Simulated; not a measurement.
# Ca on a SiC sheet in every 14 sites: bands and core levels, part 5 of 6

What would XPS and angle-resolved spectra of Ca on a SiC sheet in every 14 sites look like?

DFT, LDA, plane-wave PAW, default files, scalar-relativistic.

So far, gap on the k-mesh (eV): step 2 (the plain sheet) 2.48.

In doubt: the core-hole state may not be the lowest (step 5), which bears on core levels.

## 5. Core holes

XPS shifts tell sites apart. Each chosen atom gets a core hole in a self-consistent pass of its own.

Contents of input.yaml:

```yaml
crystal:
  lattice:
    - [7.7375, 2.6803486247, 0.0]
    - [-6.19, 5.3606972494, 0.0]
    - [0.0, 0.0, 16.2262191308]
  atoms:
    - { symbol: Ca_h, position: [0.6343887795, 0.5265417235, 0.5451524586], spin: 0.3 }
    - { symbol: C, position: [0.4059277496, 0.4812890532, 0.4363762449], spin: 0.3 }
    - { symbol: C, position: [0.5400267343, 0.9088662482, 0.4383687316] }
    - { symbol: C_h, position: [0.6800020576, 0.3434771184, 0.4364886391], spin: 0.3 }
    - { symbol: C, position: [0.1112412862, 0.6212482036, 0.4385198715] }
    - { symbol: C, position: [0.8177087541, 0.7553483387, 0.4365253681], spin: 0.3 }
    - { symbol: Si_h, position: [0.2083164999, 0.2440290355, 0.4392352675] }
    - { symbol: Si, position: [0.0604089141, 0.8109072822, 0.4374833716] }
    - { symbol: Si, position: [0.3503230418, 0.6684214755, 0.4373676979] }
    - { symbol: Si, position: [0.9171886559, 0.3830680267, 0.4392306447] }
    - { symbol: Si_h, position: [0.6346437981, 0.5267205161, 0.3799534978], spin: 0.3 }
    - { symbol: C, position: [0.2524117271, 0.0499880401, 0.4384733034] }
    - { symbol: Si, position: [0.4928717689, 0.1007952915, 0.4374270693] }
    - { symbol: C_h, position: [0.9679535509, 0.1934013388, 0.4433734923] }
    - { symbol: Si_h, position: [0.7781600351, 0.9530123279, 0.4392194208] }
magnetization:
  spin_polarized: true
kpoints:
  mp_grid: { grid: [6, 6, 1] }
scf:
  occupations: { method: fermi_dirac, width: 0.03 }
  n_extra_bands: 13
hamiltonian:
  xc: lda
  pseudopotentials: { kind: paw }
output:
  forces: true
  write_potential: true
  volumetric_format: []
  core_levels:
    shells: { Si_h: "2p", C_h: "1s", Ca_h: "2p" }
    counted_from: conduction_bottom
efield:
  axis: 3
  dipole_correction: true
```

Command:

```sh
$ dft run input.yaml --threads 8 --pin off --max-ram 12288MiB --backend cpu --events-out ev --progress --plain --runs-dir out
```

Numbers of over 12 decimals in the logs are rounded to 6 here.

The log of the run:

```text
[...]
Crystal: 15 atoms, lattice volume = 942.253 Å³
Basis set: ecut = 420 eV, 18493 PW (Γ)
Bands: 46, of which v1, the nominal top of the filled ones, is band 33 counted from 1 (32 counted from 0)
Symmetry: 1 space group operations
k-points: 20 of 36 (time reversal used)
[...]
Starting moments: Σ|m| = 1.5 μB on 5 of 15 sites
[...]
SCF iter   1: F=—  HF=-7749.207396 eV  |F-HF|=—  |Δ(HF+E_count)|=         —  Δρ=3.59e-2 (↑3.29e-2 ↓3.59e-2)  dr2=7.03e1  dr2_m=1.31e-1  M=0.000 μB ∫|m|=0.237 μB  β_m=0.30  ethr=3.10e-3  p=0.000 e·Å  D=2.42e-10 V/Å  ΔV_dip=-0.00 eV  dr2_dipole=5.79e-1  V_vac-E_F(+/−)=6.08/6.08 eV  ⟨swp⟩=14.2  Hψ=12599  notcnv=0
[...]
SCF iter  18: F=-7728.512430 eV  HF=-7728.512430 eV  |F-HF|=2.18e-11  |Δ(HF+E_count)|=  1.68e-10  Δρ=4.79e-8 (↑4.31e-8 ↓4.79e-8)  dr2=9.30e-12  dr2_m=1.57e-11  M=-0.000 μB ∫|m|=0.000 μB  ethr=1.00e-12  p=0.698 e·Å  D=1.34e-1 V/Å  ΔV_dip=-2.18 eV  dr2_dipole=4.21e-13  V_vac-E_F(+/−)=2.11/4.29 eV  ⟨swp⟩=5.9  Hψ=8721  notcnv=0
SCF 1 converged in 18 iterations: F = -7728.512430 eV  dr2 = 9.30e-12
[...]
── core hole 1/6: 2p of Ca_h 0 ──
── 2p of Ca_h 0: 345.314 eV over the cell without the hole, in 16 iterations ──
── core hole 2/6: 1s of C_h 3 ──
── 1s of C_h 3: 279.608 eV over the cell without the hole, in 22 iterations ──
── core hole 3/6: 2p of Si_h 6 ──
── 2p of Si_h 6: 100.427 eV over the cell without the hole, in 13 iterations ──
── core hole 4/6: 2p of Si_h 10 ──
── 2p of Si_h 10: 99.816 eV over the cell without the hole, in 23 iterations ──
── core hole 5/6: 1s of C_h 13 ──
── 1s of C_h 13: 279.797 eV over the cell without the hole, in 13 iterations ──
── core hole 6/6: 2p of Si_h 14 ──
── 2p of Si_h 14: 100.427 eV over the cell without the hole, in 13 iterations ──
SCF converged after 18 iterations
Magnetization: -0.0000 μB (33.0000 up, 33.0000 down)
Absolute magnetization: 0.0000 μB (∫|ρ↑−ρ↓|, with the PAW one-centre terms)
[...]
Per-site moments (μB) at R_I (Å): [(-8.623634948626137e-8, 1.015071), (-3.127833795664446e-8, 0.743801), (-4.7595534002260104e-8, 0.740918), (-2.9794204560888185e-8, 0.743607), (-4.775134997930556e-8, 0.740904), (-3.067501897331354e-8, 0.743737), (3.533167301616972e-8, 0.741231), (2.4674030298737803e-8, 0.740996), (2.4718325133794874e-8, 0.740904), (3.5336424489746194e-8, 0.741338), (8.425889578294098e-7, 0.802783), (-4.755177321052851e-8, 0.740996), (2.4605547794846986e-8, 0.740918), (-1.4884376399364188e-7, 0.741853), (3.5430592868854955e-8, 0.741167)]
Free energy (F): -7728.512430 eV
[...]
Internal energy: -7728.512430 eV  (E = F + TS)
E sigma→0 (E₀):  -7728.512430 eV
Entropy (-TS):   -0.000000 eV (-0.000 meV/atom)
Fermi energy:    -0.686733 eV
Dipole field:    D = 0.134089 V/Å  (p = 0.698230 e·Å, saw-weighted, corrected)
Work function:   Φ+ = 2.1093 eV   Φ− = 4.2852 eV
[...]
--- Forces (eV/Å), atoms counted from 1 ---
  atom   1  Ca_h    -0.00190070     0.00176606    -0.00677815
  atom   2  C        0.00027233    -0.00563585    -0.00384681
  atom   3  C       -0.00866649    -0.00096830     0.00240946
  atom   4  C_h     -0.00372318     0.00157290    -0.00827054
  atom   5  C       -0.00385296     0.00058787    -0.00379644
  atom   6  C        0.00249681     0.00088159    -0.00808360
  atom   7  Si_h    -0.00707221     0.01260031    -0.00217616
  atom   8  Si       0.00150659     0.00631352     0.00453994
  atom   9  Si       0.00483838    -0.00627367     0.00768248
  atom  10  Si       0.00521556     0.00009272     0.00370985
  atom  11  Si_h    -0.00309733     0.00080811     0.01016079
  atom  12  C        0.00142818    -0.00462416     0.00113248
  atom  13  Si       0.00508332    -0.00293388     0.00276129
  atom  14  C_h     -0.00632899    -0.00746772    -0.00048030
  atom  15  Si_h     0.01380603     0.00328324     0.00089434
  max |Σ_I F_I| component: 1.41e-4 eV/Å
--- Band table (eV; the first three rows and the last of 40) ---
  k-point 0 ↑: bands = [... 29 lower, -3.7282, -3.1610, -3.1596, -1.1605, -0.1406, 0.5791, 0.5797, 0.9920, ... 9 higher]
  k-point 1 ↑: bands = [... 29 lower, -3.3978, -3.2391, -3.1729, -1.1758, -0.1815, 0.4096, 0.5448, 0.7654, ... 9 higher]
  k-point 2 ↑: bands = [... 29 lower, -3.2371, -3.0902, -2.7959, -1.2479, -0.1501, 0.0107, 0.3589, 0.6321, ... 9 higher]
  k-point 19 ↓: bands = [... 29 lower, -3.1428, -2.8934, -2.6925, -1.2868, -0.1708, -0.0417, 0.2049, 0.5145, ... 9 higher]
--- Core levels from the conduction bottom, as differences alone (as output.core_levels.counted_from types it; a hole's nearest image at 8.2 Å) ---
  atom         alike  shell      binding/eV   shift/eV difference/eV images/eV   SCF
  Ca_h 0           1     2p               –     +0.000       345.314         –    16
  C_h 3            1     1s               –     -0.189       279.608         –    22
  Si_h 6           1     2p               –     +0.000       100.427         –    13
  Si_h 10          1     2p               –     -0.611        99.816         –    23
  C_h 13           1     1s               –     +0.000       279.797         –    13
  Si_h 14          1     2p               –     +0.001       100.427         –    13
  the dataset of Ca_h with a 2p hole: scattering error 0.001 eV (0.002 eV in the local channel); free atom: scalar-relativistic, large and small components
  the two lines of Ca_h's 2p: 2p1/2 +2.382 eV and 2p3/2 -1.191 eV off its levels, 1 : 2 in strength
  the dataset of C_h with a 1s hole: scattering error 0.003 eV (0.001 eV in the local channel); free atom: scalar-relativistic, large and small components
  the dataset of Si_h with a 2p hole: scattering error 0.000 eV (0.000 eV in the local channel); free atom: scalar-relativistic, large and small components
  the two lines of Si_h's 2p: 2p1/2 +0.408 eV and 2p3/2 -0.204 eV off its levels, 1 : 2 in strength
  Ca_h 0 2p: stability_check_not_made
  C_h 3 1s: stability_check_not_made
  Si_h 6 2p: stability_check_not_made
  Si_h 10 2p: stability_check_not_made
  Si_h 14 2p: stability_check_not_made
```

Run time: 16 min. Hardware: 8 threads of Arm Neoverse N1, shared host; peak memory 3.3 GiB; 2.1 h of CPU time.

Each level is the free energy with the hole less that without it. The electron stays in the lowest empty state, so these are excitation energies, not binding energies. The hole's nearest image is 8.2 Å away.

```
atom                region  shell  level (eV)  shift (eV)  potential at nucleus, shift (V)     j lines (eV)                    doubts
 Ca1  outermost added atom     2p      345.31           -                            +0.00  347.70 / 344.12  stability check not made
  C4        2.5 Å from Ca1     1s      279.61       -0.19                            -0.05                -  stability check not made
 Si7        3.5 Å from Ca1     2p      100.43       -0.00                            -0.00  100.83 / 100.22  stability check not made
Si11        2.7 Å from Ca1     2p       99.82       -0.61                            -0.75   100.22 / 99.61  stability check not made
 C14        5.0 Å from Ca1     1s      279.80       +0.00                            +0.00                -                         -
Si15        3.5 Å from Ca1     2p      100.43       +0.00                            +0.00  100.84 / 100.22  stability check not made
```

Levels of p, d and f shells are means over their two j lines, weighted by degeneracy; the splitting comes from the atom's own solve. Shifts count from the last listed atom of each element. With the electron kept in the cell, its attraction to the hole differs by site and enters these shifts. A higher potential at the nucleus binds core electrons more tightly, so that column is a rough initial-state shift.

The C 1s lines of the listed atoms alone (other atoms of the cell aren't counted), as Gaussians 0.8 eV wide, no depth weighting. Table of intensity by C 1s level; read off at these points:

```
C 1s level (eV)  intensity (%)
          278.2         0.0105
          278.3         0.0346
          278.4          0.104
          278.5          0.291
          278.6          0.742
          278.7           1.74
          278.8           3.77
          278.9           7.52
          279.0           13.8
          279.1           23.3
          279.2           36.4
          279.3           52.3
          279.4           69.3
          279.5           84.9
          279.6           95.9
          279.7            100
          279.8           96.3
          279.9           85.6
          280.0           70.2
          280.1           53.2
          280.2           37.1
          280.3           23.9
          280.4           14.2
          280.5           7.78
          280.6           3.92
          280.7           1.82
          280.8          0.778
          280.9          0.306
          281.0          0.111
          281.1         0.0368
          281.2         0.0112
```

The Si 2p lines of the listed atoms alone (other atoms of the cell aren't counted), as Gaussians 0.5 eV wide, no depth weighting. Intensity against Si 2p level; read off at these points:

```
Si 2p level (eV)  intensity (%)
            98.6         4.7e-4
            98.8         0.0265
            99.0          0.624
            99.2           6.03
            99.4           24.1
            99.6           40.8
            99.8           40.3
           100.0           64.4
           100.2           99.5
           100.4           74.7
           100.6           41.9
           100.8           41.5
           101.0           29.3
           101.2           9.02
           101.4           1.15
           101.6         0.0604
           101.8        0.00131
```

No moment survives the cycle: this start ends non-magnetic.

## 6. Without the dipole correction

Leaving out the dipole correction shows the spurious field between unlike faces.

Contents of input.yaml:

```yaml
crystal:
  lattice:
    - [7.7375, 2.6803486247, 0.0]
    - [-6.19, 5.3606972494, 0.0]
    - [0.0, 0.0, 16.2262191308]
  atoms:
    - { symbol: Ca, position: [0.6343887795, 0.5265417235, 0.5451524586], spin: 0.3 }
    - { symbol: C, position: [0.4059277496, 0.4812890532, 0.4363762449], spin: 0.3 }
    - { symbol: C, position: [0.5400267343, 0.9088662482, 0.4383687316] }
    - { symbol: C, position: [0.6800020576, 0.3434771184, 0.4364886391], spin: 0.3 }
    - { symbol: C, position: [0.1112412862, 0.6212482036, 0.4385198715] }
    - { symbol: C, position: [0.8177087541, 0.7553483387, 0.4365253681], spin: 0.3 }
    - { symbol: Si, position: [0.2083164999, 0.2440290355, 0.4392352675] }
    - { symbol: Si, position: [0.0604089141, 0.8109072822, 0.4374833716] }
    - { symbol: Si, position: [0.3503230418, 0.6684214755, 0.4373676979] }
    - { symbol: Si, position: [0.9171886559, 0.3830680267, 0.4392306447] }
    - { symbol: Si, position: [0.6346437981, 0.5267205161, 0.3799534978], spin: 0.3 }
    - { symbol: C, position: [0.2524117271, 0.0499880401, 0.4384733034] }
    - { symbol: Si, position: [0.4928717689, 0.1007952915, 0.4374270693] }
    - { symbol: C, position: [0.9679535509, 0.1934013388, 0.4433734923] }
    - { symbol: Si, position: [0.7781600351, 0.9530123279, 0.4392194208] }
magnetization:
  spin_polarized: true
kpoints:
  mp_grid: { grid: [6, 6, 1] }
scf:
  occupations: { method: fermi_dirac, width: 0.03 }
  n_extra_bands: 20
hamiltonian:
  xc: lda
  pseudopotentials: { kind: paw }
output:
  forces: true
  write_potential: true
  volumetric_format: []
  dos:
    projected: true
    de: 0.05
    e_range: [-30, 12]
    method: { smearing: { sigma: 0.15, scheme: gaussian } }
```

The log of the run:

```text
[...]
Crystal: 15 atoms, lattice volume = 942.253 Å³
Basis set: ecut = 420 eV, 18493 PW (Γ)
Bands: 53, of which v1, the nominal top of the filled ones, is band 33 counted from 1 (32 counted from 0)
Symmetry: 1 space group operations
[...]
k-points: 20 of 36 (time reversal used)
[...]
Starting moments: Σ|m| = 1.5 μB on 5 of 15 sites
[...]
SCF iter   1: F=—  HF=-7749.206160 eV  |F-HF|=—  |Δ(HF+E_count)|=         —  Δρ=3.59e-2 (↑3.28e-2 ↓3.59e-2)  dr2=7.02e1  dr2_m=1.31e-1  M=0.000 μB ∫|m|=0.237 μB  β_m=0.30  ethr=3.10e-3  ⟨swp⟩=12.7  Hψ=14989  notcnv=0  defer=25
[...]
SCF iter  17: F=-7728.580156 eV  HF=-7728.580156 eV  |F-HF|=1.09e-11  |Δ(HF+E_count)|=  1.62e-10  Δρ=3.02e-8 (↑3.02e-8 ↓2.23e-8)  dr2=1.27e-11  dr2_m=4.44e-12  M=0.000 μB ∫|m|=0.000 μB  ethr=1.00e-12  ⟨swp⟩=7.3  Hψ=8869  notcnv=0
SCF 1 converged in 17 iterations: F = -7728.580156 eV  dr2 = 1.27e-11
[...]
SCF converged after 17 iterations
Magnetization: 0.0000 μB (33.0000 up, 33.0000 down)
Absolute magnetization: 0.0000 μB (∫|ρ↑−ρ↓|, with the PAW one-centre terms)
[...]
Per-site moments (μB) at R_I (Å): [(-1.1016634749847318e-7, 1.015071), (1.7090288757301435e-8, 0.743801), (1.53226462460044e-7, 0.740918), (1.6037831797790584e-8, 0.743607), (1.5340185945909708e-7, 0.740904), (1.621563418271777e-8, 0.743737), (-1.2984581317460156e-8, 0.741231), (-1.5421373954581746e-8, 0.740996), (-1.543003643665196e-8, 0.740904), (-1.2801231097794711e-8, 0.741338), (3.7992300144377164e-7, 0.802783), (1.5335284989296198e-7, 0.740996), (-1.5352475511246535e-8, 0.740918), (1.2420333957912024e-7, 0.741853), (-1.2785015424761355e-8, 0.741167)]
Free energy (F): -7728.580156 eV
[...]
Internal energy: -7728.580156 eV  (E = F + TS)
E sigma→0 (E₀):  -7728.580156 eV
Entropy (-TS):   -0.000000 eV (-0.000 meV/atom)
Fermi energy:    -0.625856 eV
[...]
--- Forces (eV/Å), atoms counted from 1 ---
  atom   1  Ca    -0.00186514     0.00180370    -0.02226500
  atom   2  C     -0.03767913    -0.02718336     0.02821000
  atom   3  C     -0.01477887     0.00046099    -0.01954622
  atom   4  C      0.03384672    -0.02053950     0.02385628
  atom   5  C      0.00043039     0.00515116    -0.02570758
  atom   6  C      0.00276484     0.04444518     0.02403742
  atom   7  Si    -0.01145873     0.03880477     0.01563049
  atom   8  Si    -0.02508180    -0.00358829     0.02413879
  atom   9  Si     0.02667438    -0.02435061     0.02733432
  atom  10  Si    -0.01531450    -0.01681330     0.02154649
  atom  11  Si    -0.00298703     0.00088050    -0.09315604
  atom  12  C      0.00324495    -0.01060105    -0.02077611
  atom  13  Si     0.00979165     0.02504769     0.02238712
  atom  14  C     -0.00633266    -0.00746844    -0.02451152
  atom  15  Si     0.03875036    -0.00604514     0.01876292
  max |Σ_I F_I| component: 5.86e-5 eV/Å
--- Band table (eV; the first three rows and the last of 40) ---
  k-point 0 ↑: bands = [... 29 lower, -3.7153, -3.1377, -3.1362, -1.1115, 0.0575, 0.6377, 0.6383, 1.0206, ... 16 higher]
  k-point 1 ↑: bands = [... 29 lower, -3.3786, -3.2191, -3.1532, -1.1345, 0.0099, 0.4438, 0.6012, 0.8279, ... 16 higher]
  k-point 2 ↑: bands = [... 29 lower, -3.2160, -3.0720, -2.7800, -1.2173, 0.0215, 0.0509, 0.3938, 0.7591, ... 16 higher]
  k-point 19 ↓: bands = [... 29 lower, -3.1221, -2.8737, -2.6775, -1.2592, -0.1455, 0.1572, 0.2329, 0.6447, ... 16 higher]
```

Run time: 1.9 min. Hardware: 8 threads; peak memory 3.1 GiB; 15 min of CPU time.

Residual by cycle:

cycle, log10 residual and a bar from the least value:
```
        1        1.8 ##############################
        2        0.9 ############################
        4       -1.0 #######################
        5       -1.5 ######################
        7       -3.8 #################
        8       -4.2 ################
       10       -4.5 ###############
       11       -5.6 ############
       13       -7.3 ########
       14       -8.5 ######
       16      -10.1 ##
       17      -10.9
```

The run finished; it serves as a test, and its numbers are not taken as the result.

(Continued in part 6 of 6.)

[Logs are printed without paths, hosts, clocks, repeated set-up lines and the standing remarks that a program may print on its own settings, such as how far it seeks lower states.]

[Hosts, paths, dates, database ids (printed as entryN), source tags and the programs' standing remarks are cut or masked in the printed files.]

[Maps of the electrostatic potential energy from the program leave out the sawtooth potential of an applied field or a dipole correction, so their vacuum need not be flat; work functions include it.]
